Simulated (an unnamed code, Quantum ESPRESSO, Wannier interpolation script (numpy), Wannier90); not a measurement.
# Do two codes agree on the Hall response of 2H CrTe2 monolayer?, part 2 of 2

The same cell of 2H CrTe2 monolayer goes through two programs. Which numbers are robust?

unnamed code, and Quantum ESPRESSO with Wannier90; PBE, plane waves, spinors with spin–orbit coupling; Wannier interpolation.

So far. Step 7 (Sums over the zone): On the meshes from coarse to fine the spin Hall component z:xy at 100 K reads -0.013, -0.025 and -0.024 (hbar/e) e²/h. The value is small, and the last step changes it by about 8.6e-4.

### Step 8. The state with spin–orbit coupling, Quantum ESPRESSO

Level of this step: PBE plane-wave DFT on spinors with spin-orbit coupling, PseudoDojo norm-conserving fully relativistic potentials (Quantum ESPRESSO).

The second program starts from the same cell and the same pattern of moments (typed as fractions of the valence charge, somewhat larger).

Starting order: parallel moments, majority spin along (0.00, 0.00, 1.00).

The input, scf.in:

```
&control
  calculation = 'scf', prefix = 'w', outdir = './tmp', pseudo_dir = './pseudo'
/
&system
  ibrav = 0, nat = 3, ntyp = 2
  ecutwfc = 80
  occupations = 'smearing', smearing = 'mp', degauss = 0.009996
  nbnd = 59
  noncolin = .true., lspinorb = .true.
  starting_magnetization(1) = 0.321, angle1(1) = 0.0000, angle2(1) = 0.0000
/
&electrons
  conv_thr = 1e-09, mixing_beta = 0.2, mixing_mode = 'plain', electron_maxstep = 100
/
CELL_PARAMETERS angstrom
 3.65891134 -0.00000000 0.00000000
 -1.82945567 3.16871017 0.00000000
 0.00000000 0.00000000 16.59000000
ATOMIC_SPECIES
 Cr 1.0 Cr.upf
 Te 1.0 Te.upf
ATOMIC_POSITIONS crystal
 Cr 0.00000000 -0.00000000 0.50000000
 Te 0.33333333 0.66666667 0.60198881
 Te 0.33333333 0.66666667 0.39801119
K_POINTS automatic
 7 7 1 0 0 0
```

Command:

```bash
> OMP_NUM_THREADS=1 mpirun -n 4 pw.x -nk 4 -in scf.in > scf.out
```

The program printed:

```text
[excerpt: banner, timings and solver notes left out]
Program PWSCF v.7.5 starts
     bravais-lattice index     =            0
     lattice parameter (alat)  =       6.9143  a.u.
     unit-cell volume          =    1298.0081 (a.u.)^3
     number of atoms/cell      =            3
     number of atomic types    =            2
     number of electrons       =        46.00
     number of Kohn-Sham states=           59
[...]
Called by *egterg:
     Called by h_psi:
     General routines
     Parallel routines
=------------------------------------------------------------------------------=
   JOB DONE.
=------------------------------------------------------------------------------=
=------------------------------------------------------------------------------=
   JOB DONE.
=------------------------------------------------------------------------------=
[key lines of the parts left out:]
total magnetization       =     0.00    -0.00     2.07 Bohr mag/cell
!    total energy              =    -597.24612934 Ry
the Fermi energy is     1.3536 ev
convergence has been achieved in  17 iterations
```

This step gave:

```yaml
fermi_energy: 1.354 eV
magnetization: 0, 0, 2.07 μB
absolute_magnetization: 3.34 μB
```

The run ends ferromagnetic, in the typed pattern.

### Step 9. States on the Wannier mesh

This interface needs every point of a uniform mesh, without symmetry, and many empty states for the outer window.

The input, nscf.in:

```
&control
  calculation = 'nscf', prefix = 'w', outdir = './tmp', pseudo_dir = './pseudo', verbosity = 'low'
/
&system
  ibrav = 0, nat = 3, ntyp = 2
  ecutwfc = 80
  occupations = 'smearing', smearing = 'mp', degauss = 0.009996
  nbnd = 122
  noncolin = .true., lspinorb = .true.
  starting_magnetization(1) = 0.321, angle1(1) = 0.0000, angle2(1) = 0.0000
  nosym = .true., noinv = .true.
/
&electrons
  conv_thr = 1e-09, mixing_beta = 0.2, mixing_mode = 'plain', electron_maxstep = 100, diago_full_acc = .true.
/
CELL_PARAMETERS angstrom
 3.65891134 -0.00000000 0.00000000
 -1.82945567 3.16871017 0.00000000
 0.00000000 0.00000000 16.59000000
ATOMIC_SPECIES
 Cr 1.0 Cr.upf
 Te 1.0 Te.upf
ATOMIC_POSITIONS crystal
 Cr 0.00000000 -0.00000000 0.50000000
 Te 0.33333333 0.66666667 0.60198881
 Te 0.33333333 0.66666667 0.39801119
K_POINTS crystal
16
 0.0000000000 0.0000000000 0.0000000000 0.06250000
 0.0000000000 0.2500000000 0.0000000000 0.06250000
 0.0000000000 0.5000000000 0.0000000000 0.06250000
 ... (the rest of the uniform mesh)
```

Command:

```bash
> OMP_NUM_THREADS=1 mpirun -n 4 pw.x -nk 4 -in nscf.in > nscf.out
```

The program printed:

```text
[excerpt: banner, timings and solver notes left out]
[banner, memory and clock lines left out]
     bravais-lattice index     =            0
     lattice parameter (alat)  =       6.9143  a.u.
     unit-cell volume          =    1298.0081 (a.u.)^3
     number of atoms/cell      =            3
     number of atomic types    =            2
     number of electrons       =        46.00
     number of Kohn-Sham states=          122
     kinetic-energy cutoff     =      80.0000  Ry
     charge density cutoff     =     320.0000  Ry
[...]
13.6429  13.6582  13.7451  13.8309  15.3044  15.4297  15.8599  15.9029
    16.6692  16.7448  16.8996  16.9009  17.0076  17.1693  17.2825  17.3000
    17.3097  17.4315  17.8577  18.0564  18.1544  18.2220  18.6430  18.7150
    19.8352  19.9083  20.1005  20.1050  20.3003  20.3418  20.3754  20.4773
    20.5467  20.5716
     the Fermi energy is     1.3830 ev
     (compare with:     1.3536 eV, computed in scf)
     XML data file, pseudopotentials, collected wavefunctions
```

### Step 10. Overlaps, projections and spin matrices

Overlaps between neighbouring points give spreads and the position operator; the spin matrices serve the spin current.

The input, pw2wan.in:

```
&inputpp
  outdir = './tmp', prefix = 'w', seedname = 'w'
  write_mmn = .true., write_amn = .true., write_spn = .true., spn_formatted = .true.
/
```

Command:

```bash
> OMP_NUM_THREADS=1 mpirun -n 4 pw2wannier90.x -in pw2wan.in > pw2wannier90.out
```

The program printed:

```text
[excerpt: banner, timings and solver notes left out]
[banner, memory and clock lines left out]
     Reading nscf_save data
     ./tmp/w.save/
     IMPORTANT: XC functional enforced from input :
     Exchange-correlation= PBE
                           (   1   4   3   4   0   0   0)
     Any further DFT definition will be discarded
     Please, verify this is what you really want
     Reading collected, re-writing distributed wavefunctions
      Spin CASE ( non-collinear )
  Wannier mode is: standalone
  -----------------
  *** Reading nnkp
  -----------------
[...]
0.000000    0.000000    2.267068  2  1  1    1.000000
[... cut ...]
  *** Compute  A projections
  Number of local k points =       16
  AMN calculated
  ---------------
  *** Compute  M
  ---------------
  Number of local k points =       16
  MMN calculated
  ------------------
  *** Compute  Spin
  ------------------
  Number of local k points =       16
  SPIN calculated
  *** Orbital terms are not computed
  *** SHC terms are not computed
  ----------------
  *** Write bands
  ----------------
  *** Plot info is not printed
  *** Parity info is not printed
  ------------
  *** Stop pp
  ------------
     Internal routines:
     Internal routines:
```

### Step 11. Wannier90

The subspace is chosen for smoothness across the zone with the frozen states kept; with no localisation steps the functions are the projections of the trial orbitals on that subspace.

The input, w.win:

```
num_wann = 28
num_bands = 94
exclude_bands = 1-28
dis_win_max = 19.76
dis_froz_max = 4.35
dis_num_iter = 100
dis_conv_tol = 1e-7
dis_mix_ratio = 0.8
num_iter = 0
conv_tol = 1e-6
conv_window = 4
num_print_cycles = 50
guiding_centres = true
spinors = true
spn_formatted = true
write_u_matrices = true
begin projections
f=0.000000,-0.000000,0.500000:s;d
f=0.333333,0.666667,0.601989:s;p
f=0.333333,0.666667,0.398011:s;p
end projections
begin unit_cell_cart
ang
 3.65891134 -0.00000000 0.00000000
 -1.82945567 3.16871017 0.00000000
 0.00000000 0.00000000 16.59000000
end unit_cell_cart
begin atoms_frac
Cr 0.00000000 -0.00000000 0.50000000
Te 0.33333333 0.66666667 0.60198881
Te 0.33333333 0.66666667 0.39801119
end atoms_frac
mp_grid = 4 4 1
begin kpoints
 0.0000000000 0.0000000000 0.0000000000
 0.0000000000 0.2500000000 0.0000000000
 0.0000000000 0.5000000000 0.0000000000
 ... (the rest of the uniform mesh)
end kpoints
```

Command:

```bash
> OMP_NUM_THREADS=1 mpirun -n 4 wannier90.x w > wannier90.out
```

The program printed:

```text
[excerpt: banners, tables of k-points and intermediate centres left out]
                                    SYSTEM
                                    ------
                              Lattice Vectors (Ang)
                    a_1     3.658911  -0.000000   0.000000
                    a_2    -1.829456   3.168710   0.000000
                    a_3     0.000000   0.000000  16.590000
                   Unit Cell Volume:     192.34495  (Ang^3)
                        Reciprocal-Space Vectors (Ang^-1)
                    b_1     1.717228   0.991442  -0.000000
[...]
 All done: wannier90 exiting
```

Wannier90's subspace iteration was stopped at its cap, which is common practice; the check of the interpolation is the first test of the model.

Read from the output:

```
gauge-invariant spread : 35.15 Å²
diagonal spread        : 0.08281 Å²
off-diagonal spread    : 13.73 Å²
total spread           : 48.96 Å²
```

Interpolated by postw90 (geninterp) along a path through the zone, the model misses the run's bands near the Fermi energy by 29 meV r.m.s. (175 meV at most).

### Step 12. Sums over the zone

The same sums are made on Wannier90's model.

A script takes Wannier90's subspace and gauge as they are, with no iterations of its own, and reads the exact spin matrices. Pairs of states closer than 0.02 eV are damped in the spin and orbital sums (the key broadening serves the optics alone). Meshes are rounded to multiples of the Wannier mesh, and the results are averaged over the point group, which imposes its zeros and equalities. The cell holds 16.6 Å along the normal, vacuum included. Logs give S/cm of that cell; tables and results give the sheet's conductance, and components with a current or field along the normal have no meaning. The axis is that of the majority spin, which the programs print as a positive magnetization.

The input, berry.in:

```
seed = w
model = wannier90
reduce_mesh = true
fermi_energy = 1.35360
temperature = 100
threads = 4
electrons = 18
moments = -0.000 0.000 2.474  0.000 -0.000 -0.186  -0.000 0.000 -0.186
meshes = 52 52 1  112 112 1  164 164 1
outer_window = -11.33 19.76
frozen_window = -11.33 4.35
broadening = 0.2
plane = -0.5 -0.5 -0.0  1 0 0  0 1 0
plane_points = 61
node_window = 0.2
node_mesh = 14
```

Command:

```bash
> python berry.py berry.in
```

The program printed:

```text
Wannier interpolation of Berry-phase quantities

 bands 94, functions 28, k-points 16 (4 4 1), neighbours 8
 states in the outer window: 84 to 93; frozen: 25 to 25
 subspace: Omega_I = 35.1474 A^2 [...]; least singular value of the projections 3.59e-01; [...]; share on the trial orbitals 0.9436
 total spread 48.9588 A^2
   n      centre (A)                     spread (A^2)
   1   -0.0307    0.0181    8.2949     2.1887
   2   -0.3030    0.1759    8.2954     2.4949
   3    0.0003   -0.0002    8.2950     0.8245
   4    0.0075   -0.0043    8.2950     1.3616
   5    0.0000   -0.0043    8.2950     0.7870
   6   -0.0033    0.0002    8.2950     0.9969
[...]
sums are averaged over 12 operations of the point group (6 with time reversal)
 Fermi level of the model for 18 electrons at 100 K: 1.3421 eV (-12 meV from the typed one)
 model ready after 1 s

 anomalous Hall conductivity at the Fermi level (S/cm)
   mesh            T = 0: yz          zx          xy    |  T: yz          zx          xy       seconds   points summed
   52   52    1          0.0         0.0       -38.8  |         0.0         0.0       -37.7       0.9      2704
  112  112    1          0.0         0.0       -33.6  |         0.0         0.0       -34.0       0.8      2320
  164  164    1          0.0         0.0       -34.9  |         0.0         0.0       -34.7       1.7      4816
 mesh 52 52 1: spin Hall z:xy x:yz y:zx      13.7      -4.6      -4.1; orbital      91.5     -13.5      41.8; Nernst   0.000   0.000  -0.041
 mesh 112 112 1: spin Hall z:xy x:yz y:zx      13.0      -4.7      -4.2; orbital      92.7     -13.4      41.6; Nernst   0.000   0.000  -0.025
 mesh 164 164 1: spin Hall z:xy x:yz y:zx      13.2      -4.6      -4.2; orbital      92.6     -13.4      41.4; Nernst   0.000   0.000  -0.032
 largest part removed by the averaging on the shifted mesh 52 52 1 (noise of model and mesh): ahc 0, shc 0, ohc 4

 at the Fermi level, T = 100 K: states below 18.000, density of states 3.154 /eV a cell
 anomalous Nernst conductivity yz zx xy (A/(m K)):     0.000     0.000    -0.032
 plasma energies xx yy zz (eV):    1.644    1.644    0.000
 spin moment of the model (muB):    0.000    0.000    2.063
 orbital moment about the atoms (muB):   0.0000   0.0000   0.0267
 spin Hall conductivity ((hbar/e) S/cm); rows current, columns field
   x         0.0        0.0        0.0
             0.0        0.0       -4.6
             0.0        4.2        0.0
   y         0.0        0.0        4.6
             0.0        0.0        0.0
            -4.2        0.0        0.0
   z         0.0       13.2        0.0
           -13.2        0.0        0.0
             0.0        0.0        0.0
 orbital (atom-centred) Hall conductivity ((hbar/e) S/cm); rows current, columns field
   x         0.0        0.0        0.0
             0.0        0.0      -13.4
             0.0      -41.4        0.0
   y         0.0        0.0       13.4
             0.0        0.0        0.0
            41.4        0.0        0.0
   z         0.0       92.6        0.0
           -92.6        0.0        0.0
             0.0        0.0        0.0
[...]
curvature map on 61 x 61 points: largest |Omega| x y z (A^2)        0.0        0.0      108.3

 touching points of neighbouring bands within 0.2 eV: 0 found (0 s; the search isn't exhaustive)
    k (fractional)              lower band  E-EF (eV)  Chern number

 done after 6 s
```

Elapsed: 6.2 s, on 4 threads; peak memory 0.14 GiB.

The model follows the run's bands within 1.5 eV of the Fermi energy to 29 meV r.m.s. and 175 meV at worst, inside the 50 and 400 meV that were set as limits.

On the meshes from coarse to fine the Hall conductance at 100 K reads -0.162, -0.146 and -0.148 e²/h. The last step changes it by about 2 %.

On the meshes from coarse to fine the spin Hall component z:xy at 100 K reads 0.059, 0.056 and 0.057 (hbar/e) e²/h. The value is small, and the last step changes it by about 8.6e-4.

### Step 13. The two chains compared

Potentials: norm-conserving in the unnamed code, norm-conserving in Quantum ESPRESSO (PseudoDojo in both, but not the same files for Te). Cutoffs 1020 and 1088.5 eV, self-consistent meshes 7×7×1 and 7×7×1, smearing 0.05 and 0.136 eV.

```csv
quantity,unnamed code,Quantum ESPRESSO
"Hall conductivity, xy (e²/h)",-0.113,-0.148
spin Hall conductivity ((hbar/e) e²/h),-0.024,0.057
"miss along the path near the Fermi energy, r.m.s. (eV)",0.02963,0.0293
```

The runs together. The anomalous Hall conductivity by shift of the Fermi energy, zero at the neutral filling:

```csv
shift of the Fermi energy (eV),unnamed code (e²/h),Quantum ESPRESSO (e²/h)
-1.50,1.24,1.92
-1.40,1.54,1.07
-1.35,1.07,0.93
-1.25,-0.128,-0.28
-1.20,0.656,0.489
-1.10,0.841,0.891
-1.00,0.04,0.084
-0.95,-1.41,-1.06
-0.85,0.185,0.137
-0.75,0.827,0.965
-0.70,0.913,0.963
-0.60,1.40,1.57
-0.55,1.35,1.47
-0.45,0.132,0.149
-0.35,0.098,0.122
-0.30,0.089,0.103
-0.20,0.069,0.057
-0.10,-0.009,-0.034
-0.05,-0.066,-0.127
0.00,-0.113,-0.149
0.05,-0.117,-0.087
0.10,-0.109,-0.031
0.20,-0.086,0.006
0.30,-0.084,-0.007
0.35,-0.09,-0.02
0.45,-0.106,-0.049
0.55,-0.127,-0.079
0.60,-0.152,-0.101
0.70,-0.193,-0.15
0.75,-0.207,-0.17
0.85,-0.236,-0.209
0.95,-0.166,-0.123
1.00,0.463,2.16
1.10,-1.72,-1.16
1.20,-0.617,-0.702
1.25,-0.791,-0.789
1.35,-0.711,-0.783
1.40,-0.707,-0.717
1.50,-0.74,-0.701
```

### Step 14. Size in conductance quanta

The log gives -34.7 S/cm for a cell 16.59 Å high. A sheet's conductance is that value times the height: -34.7 S/cm × 16.59×10⁻⁸ cm = -0.575×10⁻⁵ S. One quantum is e²/h = 3.874×10⁻⁵ S, so the sheet carries -0.148 e²/h, whatever the vacuum.

### Step 15. Outcome

| Item | Value |
| --- | --- |
| Hall conductivity, xy, the unnamed code | -0.113 e²/h |
| Hall conductivity, xy, Quantum ESPRESSO | -0.148 e²/h |
| spin Hall conductivity, the unnamed code | -0.024 (hbar/e) e²/h |
| spin Hall conductivity, Quantum ESPRESSO | 0.057 (hbar/e) e²/h |

What this shows: The Hall conductivities, -0.113 and -0.148, differ by 24 % of the larger, more than the last mesh step of either sum. The cause can lie in the models or in the self-consistent states themselves; these runs don't tell which. The spin Hall conductivities, -0.024 and 0.057, differ by 142 % of the larger, more than the last mesh step of either sum. The cause can lie in the models or in the self-consistent states themselves; these runs don't tell which. In doubt for the unnamed code: the Hall value (on a common mesh another Wannier model of this state gives 0.0285 against -0.112 for one component) and the spin Hall value (on a common mesh another Wannier model of this state gives -0.205 against -0.0253 for one component). A shift of the Fermi energy by ±0.1 eV moves the largest component of the unnamed-code model between -0.117 and -0.009 e²/h, so doping, disorder or another functional can change it much. In doubt for Quantum ESPRESSO: the spin Hall value (on a common mesh the model from a second program gives -0.0244 against 0.0565 for one component). Over the scan the two curves (xy) lie furthest apart at a shift of 1.00 eV (0.463 against 2.16), which is 79 % of the larger curve's peak. Both models are summed by one script on like meshes, so this tests the states and the Wannier functions, not the sum. The spin operators differ too: projected for the unnamed code, exact for Quantum ESPRESSO. The self-consistent runs give net moments of 2.07 and 2.07 μB a cell. In the results only the spin Hall component with the spin along the moments is given; where spin–orbit splittings are small, it also hangs on the damping of close pairs (0.02 eV here). Only the intrinsic part is computed; wherever there are carriers, scattering adds side-jump and skew parts of either sign. The typed magnetic state was kept; it was not shown to be the lowest, and a real sample may order otherwise.

[Logs and program files are shortened in this print: banners, set-up blocks, solver, clock and traceback lines can be left out without a mark of their own.]

[Logs are printed without paths, hosts, clocks, repeated set-up lines and the standing remarks that a program may print on its own settings, such as how far it seeks lower states.]

[Hosts, paths, dates, database ids (printed as entryN), source tags and the programs' standing remarks are cut or masked in the printed files.]

[Where a cell is said to come from a database of computed structures, the database is the Materials Project.]

[Lattice constants of own cells that a recipe calls measured were typed without a cited source.]
